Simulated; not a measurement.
Entries from a set of simulations; values are calculated unless marked as measured.

**Hybrid functionals on random alloy of the monoclinic HfO2 with Si on Hf sites line, x = 0.1875 (96 atoms)**

The cell holds 96 atoms: 26 Hf, 6 Si and 64 O. Cell: a = 10.145 Å, b = 10.243 Å, c = 10.500 Å, α = 90.0°, β = 99.6°, γ = 90.0°. It derives from HfO2 (monoclinic HfO2 with Si on Hf sites) and SiO2, repeated 2×2×2. monoclinic HfO2 with Si on Hf sites: 96 atoms, 6 of 32 Hf sites given to Si at random, cell and internal coordinates interpolated linearly between the end members (Vegard's rule); not relaxed, displaced by a Gaussian of 0.02 A. Lattice constants are starting values near those of PBE.

* method: Kohn-Sham DFT, PBE, PAW (set soft_2), plane waves (and 4 further levels or steps)
* program: unnamed code
* settings of one run: cutoff 420 eV, 1×1×1 k-mesh, Gaussian occupations, smearing width 0.025 eV, threads 4, repeats 1×1×1, PAW set soft 2
* cost: 6 runs, 19 min in all on 4 threads of Arm Neoverse V1, shared host (the runs of this entry)
* notes: One k-point samples the zone, so gaps and level spacings can miss the band edges. The geometry was built by rule, was displaced at random and isn’t relaxed at this level: its force components are 0.91 eV/Å r.m.s. The host structure and its lattice constant were typed by rule, without a check against the phase diagram. The levels lack spin–orbit coupling, which is large for the heavy elements here.
* free energy per atom: -4677.2869 eV/atom
* density: 9.003 g/cm³
* pressure: 3.132 GPa
* r.m.s. force component: 0.9095 eV/Å
* spacing of highest filled and lowest empty level: 1.911 eV
* wall time of the 6 DFT runs: 19 min

In order of size, the gap is 1.83 eV (LDA), 1.89 eV (PBEsol), 1.91 eV (PBE), 2.43 eV (r2SCAN) and 3.37 eV (HSE06). Among the changes of functional, dispersion, potentials or spin set against this reference, functional HSE06 moves the forces most, by 117 meV/Å r.m.s. (13 %).

[Hosts, paths, dates, database ids (printed as entryN), source tags and the programs' standing remarks are cut or masked in the printed files.]
